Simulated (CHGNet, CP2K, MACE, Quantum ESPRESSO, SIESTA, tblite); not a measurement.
**MoTe2 on Pd(111) (40 atoms): one interaction energy, many methods**

How much energy holds the two parts of MoTe2 on Pd(111) (40 atoms) together at one geometry, and how far do cheaper bases, tight binding and learned potentials lie from plane waves?

Results are calculated, not measured.

**1. Set-up**

The cell holds 40 atoms (28 Pd, 4 Mo and 8 Te), with edges of 7.10, 7.10 and 27.78 Å. Recipe: 1 layer(s) of MoTe2 at its own lattice constant on a slab of Pd(111) strained in the plane by up to 3.7 % to a common cell of 44 Å^2; gaps of 2.35 Å as starting values, 15 Å of vacuum, lowest layers held; not relaxed, displaced by a Gaussian of 0.01 Å. Lattice constants are starting values near those of PBE. Regions: Pd(111), 28 atoms; MoTe2, 12 atoms.

**2. The reference input**

Quantum ESPRESSO 7.5: Kohn-Sham DFT, PBE+D3(BJ), SSSP efficiency 1.3.0 pseudopotentials, plane waves. Its input, pw.in, for the unchanged cell:

```
&control
  calculation = 'scf'
  pseudo_dir = './pseudo'
  outdir = './tmp'
  disk_io = 'none'
  tprnfor = .true.
/
&system
  ibrav = 0
  nat = 40
  ntyp = 3
  ecutwfc = 55
  ecutrho = 440
  nosym = .true.
  occupations = 'smearing'
  smearing = 'fd'
  degauss = 0.003675
  vdw_corr = 'dft-d3'
  dftd3_version = 4
  dftd3_threebody = .false.
/
&electrons
  conv_thr = 2.0e-07
  electron_maxstep = 100
  mixing_beta = 0.2
  mixing_mode = 'local-TF'
  diagonalization = 'david'
/
ATOMIC_SPECIES
Pd 106.420 Pd.upf
Mo 95.950 Mo.upf
Te 127.600 Te.upf
CELL_PARAMETERS angstrom
7.10000 0.00000 0.00000
-3.55000 6.14878 0.00000
0.00000 0.00000 27.78428
ATOMIC_POSITIONS crystal
Pd 0.47798 0.09424 0.26975
Pd 0.71348 0.14426 0.35098
Pd 0.23993 0.04638 0.43380
Pd 0.47703 0.09762 0.51481
[... 34 atom lines left out ...]
Te 0.83276 0.66453 0.73005
Te 0.83197 0.66849 0.60028
K_POINTS gamma
```

```console
$ OMP_NUM_THREADS=1 mpirun -np 4 pw.x -in pw.in > output.txt
```

Wall time 4.7 min (4 MPI ranks of Arm Neoverse V1, shared host); peak memory 2.2 GiB; 19 min of CPU time.

It converged with an r.m.s. force component of 0.41 eV/Å.

**3. Levels of theory**

Every level solves the same cells as single points, and levels with atom-centred bases add cells with ghost atoms. CPU time is summed over a level's finished runs, on a host shared with the other runs, so it is rough; the force column is the median over cells of the r.m.s. difference of force components from the reference.

| level | basis or training data | k-points | runs finished | CPU time | peak memory (GiB) | force difference (meV/Å) |
| --- | --- | --- | --- | --- | --- | --- |
| QE, PBE+D3(BJ) | plane waves, SSSP efficiency, 55/440 Ry | Γ | 7 of 7 | 1.7 h | 2.2 | reference |
| CP2K double zeta, PBE+D3(BJ) | DZVP-UZH, GTH-PBE potentials, 600 Ry | Γ | 9 of 9 | - | - | 55 |
| CP2K double zeta, BLYP+D3(BJ) | DZVP-MOLOPT-SR, GTH-BLYP potentials, 600 Ry | Γ | 9 of 9 | - | - | 149 |
| tblite GFN1-xTB | tight binding with its own dispersion term | Γ | 7 of 7 | - | - | 234 |
| CHGNet 0.3.0 | trained on PBE(+U) plane-wave data | - | 7 of 7 | - | - | 152 |
| MACE MPA-0 medium | trained on PBE(+U) plane-wave data | - | 7 of 7 | - | - | 58 |

The reference's own r.m.s. force component runs from 149 to 2018 meV/Å over these cells.

**4. Interaction energy**

Whole cell less its two parts, each frozen at its place in the whole and solved in the same cell at the same level, so that each level's energy zero cancels. The face is 43.66 Å²; the nearest atoms of the two parts stand 2.35 Å apart. Counterpoise: each part solved again with the other's basis functions left in place, without its atoms.

| level | interaction (eV) | per area (meV/Å²) | with counterpoise (meV/Å²) | pairwise dispersion term (meV/Å²) | the rest (meV/Å²) | net force on the upper part, outwards (eV/Å) |
| --- | --- | --- | --- | --- | --- | --- |
| QE, PBE+D3(BJ) | -4.999 | -114.5 | - | -80.5 | -34.0 | 4.47 |
| CP2K double zeta, PBE+D3(BJ) | -4.582 | -104.9 | -95.9 | -80.0 | -25.0 | 5.56 |
| CP2K double zeta, BLYP+D3(BJ) | -6.386 | -146.3 | -139.2 | -173.0 | 26.8 | 5.38 |
| tblite GFN1-xTB | -6.820 | -156.2 | - | - | - | 4.24 |
| CHGNet 0.3.0 | 0.125 | 2.9 | - | - | - | 4.50 |
| MACE MPA-0 medium | -2.342 | -53.6 | - | - | - | 3.55 |

The rest is the uncorrected interaction less the dispersion term. Worked for the reference: -106823.4045 eV for the whole, less -96465.8350 and -10352.5703 eV for the parts, leaves -4.9992 eV; over 43.66 Å² that is -114.5 meV/Å², or -1.83 J/m².

**5. Moving the upper part**

The upper part is moved rigidly along the normal; energies are in meV/Å², less that of the unmoved cell at the same level, with no counterpoise.

| level | -0.3 Å | +0.4 Å | +1.2 Å | +3 Å |
| --- | --- | --- | --- | --- |
| QE, PBE+D3(BJ) | 91.05 | -2.61 | 46.49 | 98.01 |
| CP2K double zeta, PBE+D3(BJ) | 99.16 | -9.82 | 34.75 | 87.61 |
| CP2K double zeta, BLYP+D3(BJ) | 97.27 | -7.44 | 46.95 | 122.32 |
| tblite GFN1-xTB | 103.52 | 0.53 | 49.38 | 90.67 |
| CHGNet 0.3.0 | 81.03 | -10.34 | -1.38 | -2.98 |
| MACE MPA-0 medium | 77.46 | -0.32 | 24.66 | 51.42 |

**6. Findings**

With plane waves (PBE+D3(BJ)) the parts bind by 114.5 meV/Å² at this geometry: the dispersion term gives -80.5 and the rest -34.0 meV/Å². The reference's net force on the upper part is 4.5 eV/Å away from the lower one, so its minimum lies at another spacing. CP2K double zeta, PBE+D3(BJ) gives -104.9 meV/Å²; counterpoise takes 9.0 off the binding and leaves -95.9, farther from the reference.

CP2K double zeta, PBE+D3(BJ) shares the reference's dispersion term within 1 meV/Å², so agreement with it tests only the rest. Other functionals: CP2K double zeta, BLYP+D3(BJ) -146.3 (-139.2 with counterpoise) meV/Å². The learned potentials give 2.9 (CHGNet 0.3.0) and -53.6 (MACE MPA-0 medium) meV/Å². They carry no dispersion term, so the fair yardstick is the reference without it, -34.0 meV/Å². CHGNet 0.3.0 and MACE MPA-0 medium lie over 10 meV/Å² from it. tblite GFN1-xTB gives -156.2 meV/Å², 1.4 times the reference. Among the positions run, the reference is lowest at +0.4 Å; tblite GFN1-xTB at the unmoved cell.

Caveats: The parts are frozen, so their deformation isn't counted. Without counterpoise, atom-centred bases tend to overbind, since each part borrows the other's functions; counterpoise can overcorrect a small basis. The parts also feel their periodic images across the vacuum, and no dipole correction is made. No level relaxed the geometry, so these aren't equilibrium binding energies. The reference samples only Γ, in a cell whose shortest periodic width is 6 Å. Spin–orbit coupling is left out, which matters for the levels of the heavy elements. The reference isn't exact: its cutoffs and mesh weren't converged further here. The learned potentials mimic data converged in k, so the sampling error of the reference's coarse mesh counts against them here, while programs on the same mesh share it. CP2K warns in some runs that its smearing reaches the highest orbitals computed, so too few empty orbitals were added. The reference has no spin polarisation, so local moments can't form. Where levels are smeared, the DFT runs use Fermi–Dirac occupations at 580 K (0.05 eV), and energies are free energies.

[Logs are printed without paths, hosts, clocks, repeated set-up lines and the standing remarks that a program may print on its own settings, such as how far it seeks lower states.]

[Hosts, paths, dates, database ids (printed as entryN), source tags and the programs' standing remarks are cut or masked in the printed files.]
